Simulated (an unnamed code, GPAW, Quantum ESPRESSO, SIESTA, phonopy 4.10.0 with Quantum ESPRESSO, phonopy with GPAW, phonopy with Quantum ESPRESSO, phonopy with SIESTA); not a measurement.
# BeSi (Pm-3m): modes at Γ in several programs

Aim: the zone-centre modes of BeSi (Pm-3m) from the forces on displaced atoms, in more than one program.

Calculated with Quantum ESPRESSO 7.5; DFT PBE, scalar-relativistic, plane waves, JTH PAW pseudopotentials (first level).

The structure was built from a prototype and need not be the compound's stable phase.

## 1. The structure

It takes space group Pm-3m (No. 221, cubic). Conventional cell: a = 2.796 Å, b = 2.796 Å, c = 2.796 Å, α = 90.00°, β = 90.00°, γ = 90.00°. Nearest to Be lie 8 Si at 2.42 Å. Nearest to Si lie 8 Be at 2.42 Å. Farther neighbours are not listed.

Coordinates:

```cif
data_structure
_symmetry_space_group_name_H-M 'Pm-3m'
_symmetry_Int_Tables_number 221
_cell_length_a 2.7957
_cell_length_b 2.7957
_cell_length_c 2.7957
_cell_angle_alpha 90.000
_cell_angle_beta 90.000
_cell_angle_gamma 90.000
_cell_volume 21.85
loop_
_atom_site_label
_atom_site_type_symbol
_atom_site_symmetry_multiplicity
_atom_site_Wyckoff_symbol
_atom_site_fract_x
_atom_site_fract_y
_atom_site_fract_z
_atom_site_occupancy
Be1 Be 1 a 0.00000 0.00000 0.00000 1
Si1 Si 1 b 0.50000 0.50000 0.50000 1
```

## 2. A first look

A cheap run with smearing and empty bands tells whether the crystal has a gap, which sets the smearing width and the k meshes later on.

This step: DFT PBE, scalar-relativistic, plane waves, PAW; PAW set soft_1 (unnamed code).

The input, input.yaml:

```yaml
crystal:
  lattice:
    - [2.79565653, 0.0, 0.0]
    - [0.0, 2.79565653, 0.0]
    - [0.0, 0.0, 2.79565653]
  atoms:
    - { symbol: Be, position: [0.0, 0.0, 0.0] }
    - { symbol: Si, position: [0.5, 0.5, 0.5] }
kpoints:
  mp_grid: { grid: [6, 6, 6] }
hamiltonian:
  xc: pbe
  pseudopotentials: { kind: paw, paw: { folder: soft_1 } }
scf:
  occupations: { method: gaussian, width: 0.1 }
output:
  forces: true
  stress: true
  eigenvalues: true
```

Launch:

```sh
$ dft run input.yaml --threads 2 --pin off --max-ram 5120MiB --backend cpu --events-out ev --progress --plain --runs-dir out
```

Numbers of over 12 decimals in the logs are rounded to 6 here.

The program printed:

```text
Engine: dft, aarch64-unknown-linux-gnu
Pseudopotentials: kind: paw
Pseudopotential: Be, paw, valence charge 2, recommended cutoff 420 eV (normal), soft_1/Be.paw
Pseudopotential: Si, paw, valence charge 4, recommended cutoff 420 eV (normal), soft_1/Si.paw
Functional definition: PBE
  parameter kappa = 0.804
  parameter beta = 0.066725
  exchange = pbe_x(kappa = kappa, mu = beta*pi^2/3)
  correlation = pbe_c(beta = beta)
Crystal: 2 atoms, lattice volume = 21.850 Å³
Basis set: ecut = 420 eV, 437 PW (Γ), exchange–correlation on 40×40×40 points (8 copies of the dense FFT grid, shifted against one another)
Bands: 7, of which v1, the nominal top of the filled ones, is band 3 counted from 1 (2 counted from 0)
Symmetry: 48 space group operations
Space group: Pm-3m (ITA 221), of the structure as read, at distance tolerance 2.8e-5 Å
k-points: 20 of 216
Non-local potential: Be, projectors of the file, l = 0: 2, l = 1: 2, l = 2: 1
[...]
E_vpaw       = -2.724779  (= ΣTr[D̂ρ^β])
  E_aug_tail   = 0.000039  (compensation charges beyond the density's cutoff)
  E_ewald      = -179.185648
  E_smearing   = -0.014686  (= −TS)
  E_closure    = 0.000000  (closes the sum)
  Σ components = -727.455856   (vs F -727.455856, Δ=0.00e0)
--- Forces (eV/Å), atoms counted from 1 ---
  atom   1  Be    -0.00000000     0.00000000     0.00000000
  atom   2  Si     0.00000000    -0.00000000     0.00000000
  max |Σ_I F_I| component: 1.56e-31 eV/Å
--- Stress (GPa, compression-positive) ---
        2.838218      -0.000000       0.000000
       -0.000000       2.838218      -0.000000
        0.000000      -0.000000       2.838218
  P = ⅓ Tr σ = 2.8382 GPa (28.382 kbar)
--- Band table (eV; the first three rows and the last of 20) ---
  k-point 0: bands = [-3.6687, 11.7667, 11.7667, 11.7667, 14.7402, 14.7402, 19.0923, ... 4 higher]
  k-point 1: bands = [-3.2020, 8.2000, 12.2406, 12.2406, 15.2181, 17.6376, 20.6294, ... 4 higher]
  k-point 2: bands = [-1.8450, 4.2222, 13.6550, 13.6550, 16.5542, 18.8428, 19.1990, ... 4 higher]
  k-point 19: bands = [8.3929, 8.3929, 8.3929, 8.9855, 8.9855, 8.9855, 9.0912, ... 4 higher]
[key lines of the parts left out:]
SCF converged after 6 iterations
Free energy (F): -727.455856 eV
Fermi energy:    10.052761 eV
```

Wall time 0.55 s (2 threads of Arm Neoverse N1, shared host); peak memory 0.23 GiB.

Numbers from this step:

```yaml
pressure: 2.838 GPa
volume_per_atom: 10.92 Å³
gap_on_the_k_mesh: 0 eV
```

No gap opens on this mesh, so smearing is kept; the start stands at 2.8 GPa.

## 3. Relaxing the cell, Quantum ESPRESSO PBE

A level has its own equilibrium cell, which is sought here; levels that aren't relaxed below take the first one's cell. Plane waves with JTH PAW potentials: the basis doesn't move with the atoms and converges with the cutoff.

This step: DFT PBE, scalar-relativistic, plane waves, JTH PAW pseudopotentials (Quantum ESPRESSO 7.5).

The input, relax.py:

```python
import os
import numpy as np
from ase.io import read, write
from ase.calculators.espresso import Espresso, EspressoProfile
from ase.constraints import FixSymmetry
from ase.optimize import BFGS
from ase.filters import FrechetCellFilter

def calculator(label):
    return Espresso(profile=EspressoProfile(command='mpirun -n 2 pw.x -nk 2', pseudo_dir=os.path.abspath('pseudo')), directory=label,
                    pseudopotentials={'Be': 'Be.upf', 'Si': 'Si.upf'}, kpts=(16, 16, 16),
                    input_data=dict(ecutwfc=68.0, ecutrho=340.0, occupations='smearing', smearing='fd', degauss=0.00735, conv_thr=1e-10,
                                    mixing_beta=0.7, electron_maxstep=200, tprnfor=True, tstress=True))

atoms = read('POSCAR')
atoms.set_constraint(FixSymmetry(atoms, symprec=1e-3))
atoms.calc = calculator('relax')
opt = BFGS(FrechetCellFilter(atoms), trajectory='relax.traj')
if not opt.run(fmax=0.002, steps=80):
    raise RuntimeError('relaxation not converged')
print('cell', atoms.cell.cellpar().round(4), 'volume per atom', round(atoms.get_volume() / len(atoms), 4))
```

The input, POSCAR:

```
Be Si
 1.0000000000000000
     2.7956565300000000    0.0000000000000000    0.0000000000000000
     0.0000000000000000    2.7956565300000000    0.0000000000000000
     0.0000000000000000    0.0000000000000000    2.7956565300000000
 Be  Si 
   1   1
Direct
  0.0000000000000000  0.0000000000000000  0.0000000000000000
  0.5000000000000000  0.5000000000000000  0.5000000000000000
```

Launch:

```sh
$ python relax.py
```

The program printed:

```text
[clock times left out]
Step          Energy          fmax
BFGS:    0    -1036.616073        0.302130
BFGS:    1    -1036.619783        0.257267
BFGS:    2    -1036.630137        0.010310
BFGS:    3    -1036.630167        0.000378
cell [ 2.838  2.838  2.838 90.    90.    90.   ] volume per atom 11.4296
```

Step by step:

```tsv
step	energy less that of the first step (eV)	volume (Å³)
1	0.0000	21.85
2	-0.0037	21.99
3	-0.0141	22.82
4	-0.0141	22.86
```

```tsv
conventional cell, symmetrised	before	after	change
a (Å)	2.796	2.838	+1.5 %
b (Å)	2.796	2.838	+1.5 %
c (Å)	2.796	2.838	+1.5 %
volume (Å³/atom)	10.92	11.43	+4.6 %
```

The relaxed structure:

```cif
data_structure
_symmetry_space_group_name_H-M 'P 1'
_symmetry_Int_Tables_number 1
_cell_length_a 2.8380
_cell_length_b 2.8380
_cell_length_c 2.8380
_cell_angle_alpha 90.000
_cell_angle_beta 90.000
_cell_angle_gamma 90.000
_cell_volume 22.86
loop_
_atom_site_label
_atom_site_type_symbol
_atom_site_fract_x
_atom_site_fract_y
_atom_site_fract_z
_atom_site_occupancy
Be1 Be 0.00000 0.00000 0.00000 1
Si2 Si 0.50000 0.50000 0.50000 1
```

Worked out from the results:

- volume per atom: 11.43 Å³

The cutoff is raised for this step, since the stress converges more slowly than the forces and a low one would shrink the cell.

## 4. Forces on displaced atoms, Quantum ESPRESSO PBE (own cell)

At the zone centre all cells move alike, so single atoms of the unit cell are moved, by 0.02 Å along the few directions that symmetry leaves unlike.

The input, forces.py:

```python
import os
import numpy as np
from ase.io import read, write
from ase.calculators.espresso import Espresso, EspressoProfile
from glob import glob

def calculator(label):
    return Espresso(profile=EspressoProfile(command='mpirun -n 2 pw.x -nk 2', pseudo_dir=os.path.abspath('pseudo')), directory=label,
                    pseudopotentials={'Be': 'Be.upf', 'Si': 'Si.upf'}, kpts=(16, 16, 16),
                    input_data=dict(ecutwfc=50.0, ecutrho=250.0, occupations='smearing', smearing='fd', degauss=0.00735, conv_thr=1e-10,
                                    mixing_beta=0.7, electron_maxstep=200, tprnfor=True, tstress=False))

forces = []
for name in sorted(glob('POSCAR-*')):
    atoms = read(name, format='vasp')
    atoms.calc = calculator(name.replace('POSCAR', 'disp'))
    forces.append(atoms.get_forces())
    print(name, 'energy', round(atoms.get_potential_energy(), 6), 'eV  largest force', round(float(abs(forces[-1]).max()), 5), 'eV/A', flush=True)
np.save('forces.npy', np.array(forces))
```

The input, POSCAR:

```
Be Si
 1.0000000000000000
     2.8380499000000001    0.0000000000000000    0.0000000000000000
     0.0000000000000000    2.8380499000000001    0.0000000000000000
     0.0000000000000000    0.0000000000000000    2.8380499000000001
 Be  Si 
   1   1
Direct
  0.0000000000000000  0.0000000000000000  0.0000000000000000
  0.5000000000000000  0.5000000000000000  0.5000000000000000
```

The input, displace.py:

```python
import phonopy
from phonopy.interface.calculator import read_crystal_structure, write_supercells_with_displacements

cell, info = read_crystal_structure('POSCAR', interface_mode='vasp')
ph = phonopy.Phonopy(cell, supercell_matrix=[1, 1, 1], primitive_matrix='P')
ph.generate_displacements(distance=0.02)
write_supercells_with_displacements('vasp', ph.supercell, ph.supercells_with_displacements)
ph.save('phonopy_disp.yaml')
print(len(ph.supercells_with_displacements), 'displaced supercells of', len(ph.supercell), 'atoms')
```

Launch:

```sh
$ python displace.py
$ python forces.py
```

The program printed:

```text
POSCAR-001 energy -1036.617745 eV  largest force 0.06089 eV/A
POSCAR-002 energy -1036.618101 eV  largest force 0.04504 eV/A
```

Hardware: 2 MPI ranks.

The largest force components lie between 0.045 and 0.061 eV/Å. Moving one of two atoms equals moving the other the opposite way, so to first order the two forces should match; they don't, which points to a grid ripple or an electronic state that jumps, and the modes from them can't be trusted.

## 5. Force constants by phonopy, Quantum ESPRESSO PBE (own cell)

Forces over shifts give the constants, symmetry fills in the rest, and the drift of the forces is removed so that the acoustic modes vanish at Γ.

The input, phonons.py:

```python
import numpy as np
import phonopy

ph = phonopy.load('phonopy_disp.yaml', produce_fc=False, is_nac=False)
f = np.load('forces.npy')
ph.forces = f - f.mean(axis=1, keepdims=True)
ph.produce_force_constants()
ph.symmetrize_force_constants()
ph.run_qpoints([[0, 0, 0]])
print('THz', np.round(ph.qpoints.frequencies[0], 3))
ph.set_irreps([0, 0, 0], degeneracy_tolerance=0.05)
ph.show_irreps()
```

Launch:

```sh
$ python phonons.py
```

The program printed:

```text
THz [-0.     0.     0.     9.739  9.739  9.739]

-------------------------------
  Irreducible representations
-------------------------------
q-point: [0. 0. 0.]
Point group: m-3m
Point group at q-point: m-3m

Original rotation matrices:

     1         2         3         4         5         6
 --------  --------  --------  --------  --------  --------
  1  0  0  -1  0  0   0 -1  0   0  1  0  -1  0  0   1  0  0
  0  1  0   0 -1  0   1  0  0  -1  0  0   0 -1  0   0  1  0
  0  0  1   0  0 -1   0  0  1   0  0 -1   0  0  1   0  0 -1

     7         8         9        10        11        12
 --------  --------  --------  --------  --------  --------
  0  1  0   0 -1  0   1  0  0  -1  0  0   0 -1  0   0  1  0
 -1  0  0   1  0  0   0 -1  0   0  1  0  -1  0  0   1  0  0
  0  0  1   0  0 -1   0  0 -1   0  0  1   0  0 -1   0  0  1

    13        14        15        16        17        18
 --------  --------  --------  --------  --------  --------
 -1  0  0   1  0  0   0  1  0   0 -1  0   0  0  1   0  0 -1
  0  1  0   0 -1  0   1  0  0  -1  0  0   1  0  0  -1  0  0
  0  0 -1   0  0  1   0  0 -1   0  0  1   0  1  0   0 -1  0

    19        20        21        22        23        24
 --------  --------  --------  --------  --------  --------
  0  0  1   0  0 -1   0  0  1   0  0 -1   0  0  1   0  0 -1
  0 -1  0   0  1  0  -1  0  0   1  0  0   0  1  0   0 -1  0
  1  0  0  -1  0  0   0 -1  0   0  1  0  -1  0  0   1  0  0

    25        26        27        28        29        30
 --------  --------  --------  --------  --------  --------
  0  0 -1   0  0  1   0  0 -1   0  0  1   0  0 -1   0  0  1
  1  0  0  -1  0  0   0 -1  0   0  1  0  -1  0  0   1  0  0
  0 -1  0   0  1  0  -1  0  0   1  0  0   0  1  0   0 -1  0

    31        32        33        34        35        36
 --------  --------  --------  --------  --------  --------
  0  0 -1   0  0  1   0  1  0   0 -1  0   1  0  0  -1  0  0
[...]
37        38        39        40        41        42
 --------  --------  --------  --------  --------  --------
[...]
43        44        45        46        47        48
 --------  --------  --------  --------  --------  --------
[...]
Transformation matrix:

 1.000  0.000  0.000
 0.000  1.000  0.000
 0.000  0.000  1.000

Rotation matrices after transformation matrix:

     E         i        C4        S4       C4^2       sgh
 --------  --------  --------  --------  --------  --------
[...]
C4        S4       C4^2       sgh       C2        sgd
 --------  --------  --------  --------  --------  --------
[...]
C4^2       sgh       C2        sgd       C3        S6
 --------  --------  --------  --------  --------  --------
[...]
C2        sgd       C3        S6        C4        S4
 --------  --------  --------  --------  --------  --------
[...]
C3        S6        C2        sgd       C3        S6
 --------  --------  --------  --------  --------  --------
[...]
C4        S4        C3        S6        C4        S4
 --------  --------  --------  --------  --------  --------
[...]
0  1  0   0 -1  0   0  0  1   0  0 -1   0  0  1   0  0 -1
  1  0  0  -1  0  0   1  0  0  -1  0  0   0 -1  0   0  1  0

    C3        S6        C2        sgd       C3        S6
 --------  --------  --------  --------  --------  --------
  0 -1  0   0  1  0  -1  0  0   1  0  0   0 -1  0   0  1  0
  0  0  1   0  0 -1   0  0  1   0  0 -1   0  0 -1   0  0  1
 -1  0  0   1  0  0   0  1  0   0 -1  0   1  0  0  -1  0  0

    C2        sgd       C3        S6        C4        S4
 --------  --------  --------  --------  --------  --------
 -1  0  0   1  0  0   0  1  0   0 -1  0   1  0  0  -1  0  0
  0  0 -1   0  0  1   0  0 -1   0  0  1   0  0 -1   0  0  1
  0 -1  0   0  1  0  -1  0  0   1  0  0   0  1  0   0 -1  0

Character table:

  1 (  -0.000): T1u
    ( 3,   0.0) ( 3, 180.0) ( 1,   0.0) ( 1, 180.0) ( 1, 180.0) ( 1,   0.0)
    ( 1,   0.0) ( 1, 180.0) ( 1, 180.0) ( 1,   0.0) ( 1, 180.0) ( 1,   0.0)
    ( 1, 180.0) ( 1,   0.0) ( 1, 180.0) ( 1,   0.0) ( 0,   0.0) ( 0,   0.0)
    ( 1, 180.0) ( 1,   0.0) ( 0,   0.0) ( 0,   0.0) ( 1,   0.0) ( 1, 180.0)
    ( 0,   0.0) ( 0,   0.0) ( 1, 180.0) ( 1,   0.0) ( 0,   0.0) ( 0,   0.0)
    ( 1,   0.0) ( 1, 180.0) ( 0,   0.0) ( 0,   0.0) ( 1,   0.0) ( 1, 180.0)
    ( 0,   0.0) ( 0,   0.0) ( 1, 180.0) ( 1,   0.0) ( 0,   0.0) ( 0,   0.0)
    ( 1, 180.0) ( 1,   0.0) ( 0,   0.0) ( 0,   0.0) ( 1,   0.0) ( 1, 180.0)

  4 (   9.739): T1u
    ( 3,   0.0) ( 3, 180.0) ( 1,   0.0) ( 1, 180.0) ( 1, 180.0) ( 1,   0.0)
    ( 1,   0.0) ( 1, 180.0) ( 1, 180.0) ( 1,   0.0) ( 1, 180.0) ( 1,   0.0)
    ( 1, 180.0) ( 1,   0.0) ( 1, 180.0) ( 1,   0.0) ( 0,   0.0) ( 0,   0.0)
    ( 1, 180.0) ( 1,   0.0) ( 0,   0.0) ( 0,   0.0) ( 1,   0.0) ( 1, 180.0)
    ( 0,   0.0) ( 0,   0.0) ( 1, 180.0) ( 1,   0.0) ( 0,   0.0) ( 0,   0.0)
    ( 1,   0.0) ( 1, 180.0) ( 0,   0.0) ( 0,   0.0) ( 1,   0.0) ( 1, 180.0)
    ( 0,   0.0) ( 0,   0.0) ( 1, 180.0) ( 1,   0.0) ( 0,   0.0) ( 0,   0.0)
    ( 1, 180.0) ( 1,   0.0) ( 0,   0.0) ( 0,   0.0) ( 1,   0.0) ( 1, 180.0)
```

Worked out from the results:

* highest optical zone-centre mode (no LO-TO term): 324.9 cm⁻¹
* lowest optical zone-centre mode: 324.9 cm⁻¹

No LO-TO term; unit eigenvectors of the mass-weighted matrix. The modes at Γ (shares of kinetic energy by element, %):

```tsv
mode	frequency (cm⁻¹)	symmetry	Be %	Si %
1	0.0	T1u	24	76
2	0.0	T1u	24	76
3	0.0	T1u	24	76
4	324.9	T1u	76	24
5	324.9	T1u	76	24
6	324.9	T1u	76	24
```

Displacements in mode 4 (324.9 cm⁻¹), the largest set to 1:
```
Be1  0.00  0.00  1.00
Si2  0.00  0.00 -0.32
```

The lowest optical mode at Γ lies at 325 cm⁻¹.

## 6. Forces on displaced atoms, GPAW PBE

Plane waves don't move with the atoms and converge with the cutoff; the PAW setups add fixed atomic parts.

This step: DFT PBE, scalar-relativistic, plane waves, GPAW PAW setups (GPAW 26.7.0).

The input, forces.py:

```python
import os
import numpy as np
from ase.io import read, write
from gpaw import GPAW, PW, FermiDirac
from glob import glob
from ase.parallel import parprint, world

def calculator(label):
    return GPAW(mode=PW(650), xc='PBE', kpts={'size': (14, 14, 14), 'gamma': True}, occupations=FermiDirac(0.1),
                convergence={'forces': 1e-4, 'density': 1e-7}, maxiter=200, txt=label + '.txt')

forces = []
for name in sorted(glob('POSCAR-*')):
    atoms = read(name, format='vasp')
    atoms.calc = calculator(name.replace('POSCAR', 'disp'))
    forces.append(atoms.get_forces())
    parprint(name, 'energy', round(atoms.get_potential_energy(), 6), 'eV  largest force', round(float(abs(forces[-1]).max()), 5), 'eV/A', flush=True)
if world.rank == 0:
    np.save('forces.npy', np.array(forces))
```

POSCAR is that of step 4.

displace.py is that of step 4.

Launch:

```sh
$ python displace.py
$ mpirun -n 2 gpaw python forces.py
```

The program printed:

```text
POSCAR-001 energy -8.058531 eV  largest force 0.04605 eV/A
POSCAR-002 energy -8.058531 eV  largest force 0.04605 eV/A
```

Worked out from the results:

```
net force left over, by displaced cell : 0, 0 eV/Å
```

The largest force component is 0.046 eV/Å.

[end of part 1 of 2]

[Host names and launcher messages were left out of these logs when they were recorded.]

[Logs are printed without paths, hosts, clocks, repeated set-up lines and the standing remarks that a program may print on its own settings, such as how far it seeks lower states.]

[Hosts, paths, dates, database ids (printed as entryN), source tags and the programs' standing remarks are cut or masked in the printed files.]
